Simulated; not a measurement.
**3-layer 1T-BiTeBr (AA) in a perpendicular field**

What dipole does a perpendicular field induce in the 3-layer 1T-BiTeBr (AA), and does the gap follow? A positive field points along +c.

Method: plane-wave DFT, PBE-D3(BJ), built-in PAW, in the first sound run; inputs show where later runs differ.

Most raw output is cut from this account.

### 1. The structure

The cell holds 9 atoms: 3 Br, 3 Bi and 3 Te. Its edges and angles: a = 4.296 Å, b = 4.296 Å, c = 62.632 Å, α = 90.0°, β = 90.0°, γ = 120.0°. Regions: layer 1: 1T-BiTeBr, 3 atoms (1 Br, 1 Bi and 1 Te); layer 2: 1T-BiTeBr, 3 atoms (1 Br, 1 Bi and 1 Te); layer 3: 1T-BiTeBr, 3 atoms (1 Br, 1 Bi and 1 Te). Vacuum lies along c.

### 2. Relaxation

The starting cell is a guess, so the in-plane lattice and the atoms are relaxed first, with the slab cut off from its images along the normal.

input.yaml reads:

```yaml
crystal:
  lattice:
    - [4.2965, 0.0, 0.0]
    - [-2.14825, 3.7208781474, 0.0]
    - [0.0, 0.0, 62.6324693023]
  atoms:
    - { symbol: Br, position: [0.6666666667, 0.3333333333, 0.3736081343] }
    - { symbol: Bi, position: [0.0, 0.0, 0.3969845995] }
    - { symbol: Te, position: [0.3333333333, 0.6666666667, 0.4232760323] }
    - { symbol: Br, position: [0.6666666667, 0.3333333333, 0.4751660509] }
    - { symbol: Bi, position: [0.0, 0.0, 0.4985425162] }
    - { symbol: Te, position: [0.3333333333, 0.6666666667, 0.5248339491] }
    - { symbol: Br, position: [0.6666666667, 0.3333333333, 0.5767239677] }
    - { symbol: Bi, position: [0.0, 0.0, 0.6001004329] }
    - { symbol: Te, position: [0.3333333333, 0.6666666667, 0.6263918657] }
  periodic: [true, true, false]
kpoints:
  mp_grid: { grid: [12, 12, 1] }
hamiltonian:
  xc: pbe
  dispersion: d3bj
scf:
  occupations: { method: fermi_dirac, width: 0.05 }
  convergence: { dr2_threshold: 1.0e-09 }
relax:
  f_tol: 0.004
  max_steps: 90
  cell: {}
output:
  write_potential: true
  write_density: true
  volumetric_format: npy
```

On the command line:

```
$ dft run input.yaml --threads 4 --pin off --max-ram 12288MiB --backend cpu --events-out ev --progress --plain --runs-dir out
```

Elapsed: 4.4 min, on 4 threads of Intel Xeon Platinum 8375C at 2.90GHz (Ice Lake), shared host; peak memory 2.5 GiB.

Relaxation path:

| step | energy less that of the first step (eV) | largest force component (eV/Å) | volume (Å³) |
| --- | --- | --- | --- |
| 1 | 0.0000 | 1.6274 | 1001.29 |
| 2 | -0.9172 | 0.3583 | 1018.63 |
| 3 | -0.9749 | 0.1086 | 1004.72 |
| 4 | -0.9801 | 0.0916 | 998.55 |
| 5 | -0.9813 | 0.0351 | 988.33 |
| 6 | -0.9825 | 0.0093 | 993.35 |
| 7 | -0.9825 | 0.0016 | 993.78 |
| 8 | -0.9826 | 0.0005 | 993.60 |
| 9* | -0.9822 | 0.0005 | 993.60 |

Relaxation steps marked * repeat the geometry before them on a plane-wave basis chosen anew for their cell, so energy and pressure can jump there.

The run keeps the 6 symmetry operations that it works with, so distortions that break them were not tested.

| cell as run | before | after | change |
| --- | --- | --- | --- |
| a (Å) | 4.296 | 4.280 | -0.4 % |
| b (Å) | 4.296 | 4.280 | -0.4 % |

The atoms that moved most (Å, along periodic axes as changes of fractional coordinates times the final cell, across vacuum about the mean position):

| atom | dx | dy | dz | length |
| --- | --- | --- | --- | --- |
| Br1 | 0.000 | 0.000 | -0.470 | 0.470 |
| Te9 | 0.000 | 0.000 | 0.383 | 0.383 |
| Br4 | 0.000 | 0.000 | -0.280 | 0.280 |
| Bi8 | 0.000 | 0.000 | 0.265 | 0.265 |
| Te6 | 0.000 | 0.000 | 0.198 | 0.198 |
| Bi2 | 0.000 | 0.000 | -0.100 | 0.100 |
| Br7 | 0.000 | 0.000 | -0.098 | 0.098 |
| Bi5 | 0.000 | 0.000 | 0.085 | 0.085 |

This step gave:

```yaml
energy_at_zero_smearing: -66486.2836 eV
```

The lattice constant a goes from 4.296 to 4.280 Å.

### 3. Atoms held, field 0, start network

A sawtooth potential applies the field, turning back in the middle of the vacuum. With the dipole correction the typed value is the field outside the slab. The induced dipole is small, so the SCF threshold is tight.

The cell differs from the one that the last finished run ended in (c 62.632 → 34.685 Å).

input.yaml reads:

```yaml
crystal:
  lattice:
    - [4.2799729921, 0.0, 0.0]
    - [-2.1399864961, 3.7065653387, 0.0]
    - [0.0, 0.0, 34.684955436]
  atoms:
    - { symbol: Br, position: [0.6666666667, 0.3333333333, 0.259478494] }
    - { symbol: Bi, position: [0.0, 0.0, 0.3123390069] }
    - { symbol: Te, position: [0.3333333333, 0.6666666667, 0.3632157783] }
    - { symbol: Br, position: [0.6666666667, 0.3333333333, 0.448322793] }
    - { symbol: Bi, position: [0.0, 0.0, 0.5010658011] }
    - { symbol: Te, position: [0.3333333333, 0.6666666667, 0.5518150979] }
    - { symbol: Br, position: [0.6666666667, 0.3333333333, 0.6369626506] }
    - { symbol: Bi, position: [0.0, 0.0, 0.6896640331] }
    - { symbol: Te, position: [0.3333333333, 0.6666666667, 0.740521506] }
kpoints:
  mp_grid: { grid: [12, 12, 1] }
  band_path:
    path: [[0, 0, 0], [0.5, 0, 0], [0.33333333, 0.33333333, 0], [0, 0, 0]]
    npoints: 16
hamiltonian:
  xc: pbe
  dispersion: d3bj
scf:
  occupations: { method: fermi_dirac, width: 0.02585 }
  convergence: { dr2_threshold: 1.0e-10 }
efield:
  axis: 3
  dipole_correction: true
  ramp_position: 0.97
  ramp_width: 0.06
  amplitude: 0
output:
  dos: { projected: true, e_range: [-6, 5] }
  bader: true
  write_potential: true
  write_density: true
  volumetric_format: npy
  elf: true
```

Run time: 61 s. Hardware: 4 threads; peak memory 1.9 GiB.

This step gave:

| Item | Value |
| --- | --- |
| dipole along the normal | 0.1985 e·Å |
| gap along the path | 0.3011 eV |
| smallest direct gap along the path | 0.4750 eV |
| step between the vacuum levels | -2.264 eV |
| ionisation energy, upper face | 4.228 eV |
| electron affinity, upper face | 3.926 eV |
| ionisation energy, lower face | 6.492 eV |
| gap, the smaller of path and mesh | 0.3011 eV |

Running mean over a fixed 2.7 Å (it still follows the layers) of the planar mean; the ramp of the sawtooth is left out. Table of electron's electrostatic potential energy less the Fermi level by z:

```csv
z (Å),electron's electrostatic potential energy less the Fermi level (eV)
4,6.31
5,6.31
6,6.29
7,5.73
8,2.13
9,-0.935
10,-5.43
11,-4.87
12,-3.18
13,1.12
14,1.60
15,-0.338
16,-4.16
17,-6.12
18,-5.20
19,-1.76
20,1.39
21,-0.304
22,-2.19
23,-6.81
24,-6.42
25,-4.94
26,-0.505
27,1.98
28,3.62
29,4.02
30,4.05
31,4.05
```

The density of states has structure finer than the step of the table below, so its rows give means over 0.25 eV, whole bins alone (the curve runs from -6 to 2.11 eV). Peaks (eV: height): -2.940: 13.7, -2.770: 15.4, -2.360: 14.8, -1.950: 17.8, -1.340: 14.7, 1.610: 19.8, 2.020: 13.5.

The density of states by energy, zero at the Fermi level of the run, which the smearing sets inside the gap; means over each step:

energy (eV), density of states (states/eV a cell) and a bar:
```
    -5.75        0.0 
    -5.50        1.3 ####
    -5.25        2.8 ########
    -5.00        2.2 ######
    -4.75        4.4 ############
    -4.50        6.1 #################
    -4.25        6.6 ###################
    -4.00        6.9 ###################
    -3.75        7.8 ######################
    -3.50        7.9 ######################
    -3.25        6.9 ###################
    -3.00       10.5 #############################
    -2.75       10.7 ##############################
    -2.50        8.8 #########################
    -2.25        9.3 ##########################
    -2.00       10.7 ##############################
    -1.75        7.5 #####################
    -1.50        6.1 #################
    -1.25        8.1 #######################
    -1.00        7.9 ######################
    -0.75        4.9 ##############
    -0.50        3.9 ###########
    -0.25        2.2 ######
     0.00        0.0 
     0.25        0.1 
     0.50        0.6 ##
     0.75        2.0 ######
     1.00        3.2 #########
     1.25        5.1 ##############
     1.50        5.5 ###############
     1.75        6.8 ###################
```

Projected DOS per atom over height of the atomic layer and energy from the Fermi level. Layers: Br Bi Te Br Bi Te Br Bi Te from below.

Values in states/eV, 22 rows by 9 columns, each cell a mean:
```
0.06 0.32 0.12 0.30 1.79 0.87 0.45 2.39 1.44
0.03 0.12 0.02 0.22 1.18 0.52 0.32 1.82 1.00
0.00 0.02 0.01 0.07 0.37 0.13 0.39 2.20 1.05
0.00 0.00 0.00 0.03 0.11 0.02 0.24 1.32 0.55
0.00 0.00 0.00 0.00 0.02 0.01 0.04 0.28 0.10
0.00 0.00 0.00 0.00 0.00 0.00 0.00 0.02 0.01
0.51 0.41 1.22 0.05 0.01 0.05 0.00 0.00 0.00
1.27 0.67 2.35 0.17 0.05 0.20 0.00 0.00 0.01
2.02 0.41 2.68 0.68 0.35 1.19 0.05 0.01 0.05
1.62 0.17 1.50 1.09 0.61 2.06 0.15 0.04 0.17
1.18 0.16 0.30 1.42 0.56 2.42 0.70 0.37 1.20
1.80 0.47 0.38 1.39 0.30 1.64 1.05 0.54 1.92
2.09 0.90 0.58 1.01 0.17 0.57 1.19 0.53 2.22
1.78 1.02 0.68 1.70 0.39 0.45 1.79 0.33 2.36
1.08 0.87 0.62 1.95 0.71 0.51 1.06 0.18 0.82
0.73 0.80 0.66 2.13 0.99 0.66 1.42 0.38 0.29
0.39 0.47 0.40 1.31 0.84 0.56 1.93 0.74 0.45
0.01 0.02 0.06 0.89 0.75 0.58 2.17 1.01 0.64
0.01 0.02 0.03 0.63 0.65 0.50 1.34 0.86 0.51
0.00 0.00 0.00 0.01 0.03 0.06 0.95 0.78 0.49
0.00 0.00 0.00 0.01 0.02 0.04 0.63 0.61 0.38
0.00 0.00 0.00 0.00 0.00 0.00 0.00 0.00 0.00
```
Columns: height of the atomic layer (Å) from 9 to 25.7 (not evenly spaced); rows upwards: energy from the Fermi level (eV) from -5.96 to 2.05.

The electronic bands at the labelled points (eV, zero at the Fermi level of the run, which the smearing sets inside the gap):

| point | band 54 | band 55 | band 56 | band 57 | band 58 | band 59 | band 60 | band 61 |
| --- | --- | --- | --- | --- | --- | --- | --- | --- |
| Γ | -1.17 | -0.41 | -0.41 | -0.37 | 0.12 | 0.87 | 0.95 | 0.95 |
| halfway | -1.28 | -1.13 | -0.74 | -0.43 | 0.62 | 1.48 | 1.57 | 1.90 |
| M | -1.75 | -1.35 | -0.97 | -0.90 | 0.89 | 1.68 | 1.82 | 1.83 |
| halfway | -1.60 | -1.34 | -1.09 | -0.69 | 1.41 | 1.59 | 2.01 | 2.30 |
| K | -1.47 | -1.43 | -1.12 | -0.64 | 1.18 | 2.07 | 2.11 | 2.32 |
| halfway | -1.26 | -1.07 | -1.00 | -0.31 | 1.14 | 1.30 | 1.89 | 1.95 |
| Γ | -1.17 | -0.41 | -0.41 | -0.37 | 0.12 | 0.87 | 0.95 | 0.95 |

Electrostatic potential energy in the ca plane at fractional y = 0.000, with atoms of Bi within 0.2 Å of it. With pseudopotentials it is smooth inside the atoms' cores, unlike the true potential.

Ten even steps from '0' (-72 eV) to '9' (7 eV), each cell a mean:
```
99999999999999999720005899999999999730004899
99999999999999999863247899999999999863247899
99999999999999999987788999999999999987788999
99999999999999999999999999999999999999999999
99999999999999999999999999999999999999999999
99999999999999999999999998999999999999999988
99999999999999999999999999999999999999999999
99999999999999999998889999999999999998889999
99999999999999999876568999999999999876568999
99999999999999999740026899999999999840016899
99999999999999999720004899999999998720004899
```
Columns run along c (16.0 Å, from fractional 0.11 to 0.57 of the cell; values clipped at the 3rd and 97th percentile), rows up along a (4.3 Å). Atoms in or near the plane, at fractional coordinates: Bi at (0.31, 0.00), Bi at (0.50, 0.00).

ELF in the ca plane at fractional y = 0.000, with atoms of Bi within 0.2 Å of it. It is the smooth field of the valence electrons, not physical close to the nuclei.

Ten even steps from '0' (0.00) to '9' (0.77), each cell a mean:
```
00000000000000014652135321000000014552125321
00000000000000012465454332110000012455454332
00000000000123332245544455531002332245544455
00000000001357875222335788751015775222335678
00000000002479998511136788872027998521136788
00000000012579998521136788872027998521136788
00000000001468987311236788862026887411235788
00000000000235653234444677641013553234444577
00000000000011112355554444320001112355554444
00000000000000013553245321100000013553245321
00000000000000014641325321000000014641325421
```
Columns run along c (16.0 Å, from fractional 0.11 to 0.57 of the cell), rows up along a (4.3 Å). Atoms in or near the plane, at fractional coordinates: Bi at (0.31, 0.00), Bi at (0.50, 0.00).

Valence density in the ca plane at fractional y = 0.000, with atoms of Bi within 0.2 Å of it. It is the smooth field of the valence electrons, not physical close to the nuclei.

Ten steps, logarithmic in the rise over the least value, from '0' (0.0 e/Å³) to '9' (7.6 e/Å³), each cell a mean:
```
00000000000000012479986311000000012479986321
00000000000000012357764211100000012357764321
00000000000000111234433221110000111234443222
00000000000001222222222222211011222222222222
00000000000012222211112233221112232211112233
00000000000012232211112233221112232211112233
00000000000011222211122232211011222211122232
00000000000001112223332222110001112223332222
00000000000000111345653221100000011245653221
00000000000000012468985311000000012468985321
00000000000000012589996311000000012589997321
```
Columns run along c (16.0 Å, from fractional 0.11 to 0.57 of the cell), rows up along a (4.3 Å). Atoms in or near the plane, at fractional coordinates: Bi at (0.31, 0.00), Bi at (0.50, 0.00).

The gap is 0.30 eV, with the valence edge 4.23 eV and the conduction edge 3.93 eV under the upper vacuum level. Spin-orbit coupling, left out in this run, matters for the bands of elements this heavy.

### 4. Single point, field 0.03 V/Å

input.yaml, as its differences from that of step 3:

```diff
@@ -31,6 +31,4 @@
   ramp_width: 0.06
-  amplitude: 0
+  amplitude: 0.03
 output:
-  dos: { projected: true, e_range: [-6, 5] }
-  bader: true
   write_potential: true
@@ -38,2 +36 @@
   volumetric_format: npy
-  elf: true
```

Run time: 36 s. Hardware: 4 threads; peak memory 1.7 GiB.

The dipole is 0.243 e·Å, 0.0449 e·Å from its value without field, and the gap 0.345 eV.

### 5. Atoms held, field -0.03 V/Å

input.yaml, as its differences from that of step 4:

```diff
@@ -31,3 +31,3 @@
   ramp_width: 0.06
-  amplitude: 0.03
+  amplitude: -0.03
 output:
```

Wall time 38 s (4 threads); peak memory 1.7 GiB; 2.5 min of CPU time.

The dipole is 0.153 e·Å, -0.0451 e·Å from its value without field, and the gap 0.260 eV.

### 6. Atoms held, field 0.15 V/Å

input.yaml, as its differences from that of step 5:

```diff
@@ -31,3 +31,3 @@
   ramp_width: 0.06
-  amplitude: -0.03
+  amplitude: 0.15
 output:
```

Elapsed: 49 s, on 4 threads; peak memory 1.7 GiB; 3.1 min of CPU time.

The dipole is 0.422 e·Å, 0.224 e·Å from its value without field, and the gap 0.528 eV.

### 7. Atoms held, field 0.25 V/Å

input.yaml, as its differences from that of step 6:

```diff
@@ -31,3 +31,3 @@
   ramp_width: 0.06
-  amplitude: 0.15
+  amplitude: 0.25
 output:
```

Run time: 37 s. Hardware: 4 threads; peak memory 1.7 GiB.

The dipole is 0.571 e·Å, 0.372 e·Å from its value without field, and the gap 0.686 eV.

### 8. Atoms held, field -0.25 V/Å

input.yaml, as its differences from that of step 7:

```diff
@@ -31,4 +31,6 @@
   ramp_width: 0.06
-  amplitude: 0.25
+  amplitude: -0.25
 output:
+  dos: { projected: true, e_range: [-6, 5] }
+  bader: true
   write_potential: true
@@ -36 +38,2 @@
   volumetric_format: npy
+  elf: true
```

Elapsed: 56 s, on 4 threads; peak memory 1.9 GiB.

The dipole is -0.188 e·Å, -0.387 e·Å from its value without field, and the gap 0.063 eV.

### 9. Response, atoms held

This step: plane-wave DFT, PBE-D3(BJ), built-in PAW; response to a field along the normal, atoms held.

The dipoles give the slope, and the difference of two potentials shows where the field is screened.

This step gave:

```yaml
equivalent_conductor_thickness_p_eps_0ae: 17.12 Å
distance_between_the_outer_atoms: 16.68 Å
```

Dipole of the cell against applied field:

| applied field (V/Å) | dipole of the cell (e·Å) |
| --- | --- |
| -0.250 | -0.188 |
| -0.030 | 0.153 |
| 0.000 | 0.198 |
| 0.030 | 0.243 |
| 0.150 | 0.422 |
| 0.250 | 0.571 |

Local field over the applied field, running mean. From the potentials at -0.03 and 0.03 V/Å; running mean over 2.5 Å. Local field over applied field against z:

| z (Å) | local field over applied field |
| --- | --- |
| 5 | 0.998 |
| 6 | 0.979 |
| 7 | 0.853 |
| 8 | 0.552 |
| 9 | 0.238 |
| 10 | 0.0888 |
| 11 | 0.0368 |
| 12 | 0.0338 |
| 13 | 0.139 |
| 14 | 0.244 |
| 15 | 0.214 |
| 16 | 0.102 |
| 17 | 0.0413 |
| 18 | 0.0196 |
| 19 | 0.0658 |
| 20 | 0.202 |
| 21 | 0.246 |
| 22 | 0.162 |
| 23 | 0.0706 |
| 24 | 0.0260 |
| 25 | 0.0320 |
| 26 | 0.196 |
| 27 | 0.532 |
| 28 | 0.841 |
| 29 | 0.972 |
| 30 | 0.996 |

The induced electron density oscillates, so the rows of the table below give means over windows of 1 Å about each position, cut where the curve ends. Its maxima inside the range that stand out by 2 % of the span (Å: e/Å³ per V/Å): 8.1: 0.00335, 11.1: 7.1e-4, 14.9: 0.00153, 17.6: 5.9e-4, 21.4: 0.00155, 24.1: 7.3e-4. Its minima: 10.3: -1.4e-4, 13.6: -0.00160, 16.8: -5.7e-5, 20.1: -0.00159, 23.3: -7.8e-5, 26.9: -0.00328.

Electrons, planar mean, per unit field. The induced electron density by z; means over each step:

```csv
z (Å),induced electron density (e/Å³ per V/Å)
5,1.0e-5
6,1.1e-4
7,9.2e-4
8,0.00284
9,0.00116
10,3.6e-5
11,4.6e-4
12,-1.5e-4
13,-0.00113
14,-6.0e-4
15,0.00122
16,3.4e-4
17,1.0e-4
18,2.5e-4
19,-6.1e-4
20,-0.00133
21,6.7e-4
22,8.1e-4
23,5.4e-5
24,4.5e-4
25,-2.7e-4
26,-0.00138
27,-0.00283
28,-9.8e-4
29,-1.5e-4
30,-2.1e-5
```

The smaller of the gaps on the path and on the k-mesh, counted as 0 under 0.03 eV. Table of gap by applied field:

| applied field (V/Å) | gap (eV) |
| --- | --- |
| -0.250 | 0.0626 |
| -0.030 | 0.260 |
| 0.000 | 0.301 |
| 0.030 | 0.345 |
| 0.150 | 0.528 |
| 0.250 | 0.686 |

By hand: between -0.03 and 0.03 V/Å the dipole changes by 0.09006 e·Å, a slope of 1.501 e·Å²/V. A perfect conductor of thickness t has p = ε₀AEt, so t = 180.95 × 1.501 / 15.864 = 17.12 Å (e/ε₀ = 180.95 V·Å, A in Å²).

The induced dipole is that of a conductor 17.12 Å thick.

### 10. Field on, atoms free, field 0.1 V/Å

This step: plane-wave DFT, PBE-D3(BJ), built-in PAW.

Now the atoms may follow the field. A weak field makes forces of meV/Å to tens of meV/Å, so the force tolerance is set well below the usual one.

input.yaml, as its differences from that of step 8:

```diff
@@ -17,5 +17,2 @@
   mp_grid: { grid: [12, 12, 1] }
-  band_path:
-    path: [[0, 0, 0], [0.5, 0, 0], [0.33333333, 0.33333333, 0], [0, 0, 0]]
-    npoints: 16
 hamiltonian:
@@ -31,6 +28,7 @@
   ramp_width: 0.06
-  amplitude: -0.25
+  amplitude: 0.1
+relax:
+  f_tol: 0.001
+  max_steps: 60
 output:
-  dos: { projected: true, e_range: [-6, 5] }
-  bader: true
   write_potential: true
@@ -38,2 +36 @@
   volumetric_format: npy
-  elf: true
```

Elapsed: 62 s, on 4 threads; peak memory 1.5 GiB; 4 min of CPU time.

Relaxation path:

```
step  energy less that of the first step (eV)  largest force component (eV/Å)
   1                                   0.0000                          0.0259
   2                                  -0.0001                          0.0123
   3                                  -0.0001                          0.0017
   4                                  -0.0001                          0.0001
```

The run keeps the 6 symmetry operations that it works with, so distortions that break them were not tested.

Final coordinates:

```xyz
9
Lattice="4.2800 0.0000 0.0000 -2.1400 3.7066 0.0000 0.0000 0.0000 34.6850" Properties=species:S:1:pos:R:3
Br    2.1400    1.2355    8.9933
Bi    0.0000    0.0000   10.8320
Te    0.0000    2.4710   12.5956
Br    2.1400    1.2355   15.5481
Bi    0.0000    0.0000   17.3812
Te    0.0000    2.4710   19.1406
Br    2.1400    1.2355   22.0937
Bi    0.0000    0.0000   23.9260
Te    0.0000    2.4710   25.6893
```

This step gave:

| Property | Result |
| --- | --- |
| dipole along the normal | 0.3507 e·Å |

The relaxation took 4 steps and lowered the energy by 1.2e-4 eV; the largest force on the free atoms ends at 8.3e-5 eV/Å.

The dipole is 0.351 e·Å, 0.152 e·Å from its value without field, and the gap on the mesh 0.435 eV.

(Continued in part 2 of 2.)

[Logs are printed without paths, hosts, clocks, repeated set-up lines and the standing remarks that a program may print on its own settings, such as how far it seeks lower states.]

[Hosts, paths, dates, database ids (printed as entryN), source tags and the programs' standing remarks are cut or masked in the printed files.]

[Maps of the electrostatic potential energy from the program leave out the sawtooth potential of an applied field or a dipole correction, so their vacuum need not be flat; planar profiles and work functions include it.]
